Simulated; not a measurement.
# Calculated records

## Al2SSe monolayer in a perpendicular field

The cell holds 4 atoms: 1 Se, 2 Al and 1 S. Its edges and angles: a = 3.640 Å, b = 3.640 Å, c = 22.818 Å, α = 90.0°, β = 90.0°, γ = 120.0°. Vacuum lies along c.

| Quantity | Value |
| --- | --- |
| method | plane-wave DFT, PBE-D3(BJ), built-in PAW (and 4 further levels or steps) |
| program | unnamed code |
| settings of one run | cutoff 420 eV, 18×18×1 k-mesh, smearing width 0.05 eV, 1 layers, stack Al2SSe monolayer, PAW set soft 2 |
| cost | 13 runs, 3.4 min in all on 4 threads of Intel Xeon Platinum 8375C at 2.90GHz (Ice Lake), shared host (the runs of this entry) |
| notes | The program’s warnings: xc potential rough in thin density. Semilocal functionals give gaps that are too small, and excitons are not included. The field series itself is without spin-orbit coupling. |
| gap without field | 2.06 eV |
| ionisation energy, upper face | 6.07 eV |
| electron affinity, upper face | 4.01 eV |
| step between the vacuum levels | 0.0699 eV |
| equivalent conductor thickness, atoms held | 6.52 Å |
| equivalent conductor thickness, atoms relaxed | 6.67 Å |
| largest split over 2k that stays linear in k at 0 V/Å | 0.714 eV Å |
| largest split over 2k that stays linear in k at 0.2 V/Å | 0.684 eV Å |

The induced dipole equals that of a perfect conductor 6.52 Å thick, while the outer atoms lie 4.82 Å apart; an out-of-plane ε follows only once a thickness t is chosen, by 1 − 1/ε = 6.52 Å / t. The two faces differ: the vacuum level above lies 0.07 eV higher than the one below.

[Hosts, paths, dates, database ids (printed as entryN), source tags and the programs' standing remarks are cut or masked in the printed files.]

[Maps of the electrostatic potential energy from the program leave out the sawtooth potential of an applied field or a dipole correction, so their vacuum need not be flat; planar profiles and work functions include it.]
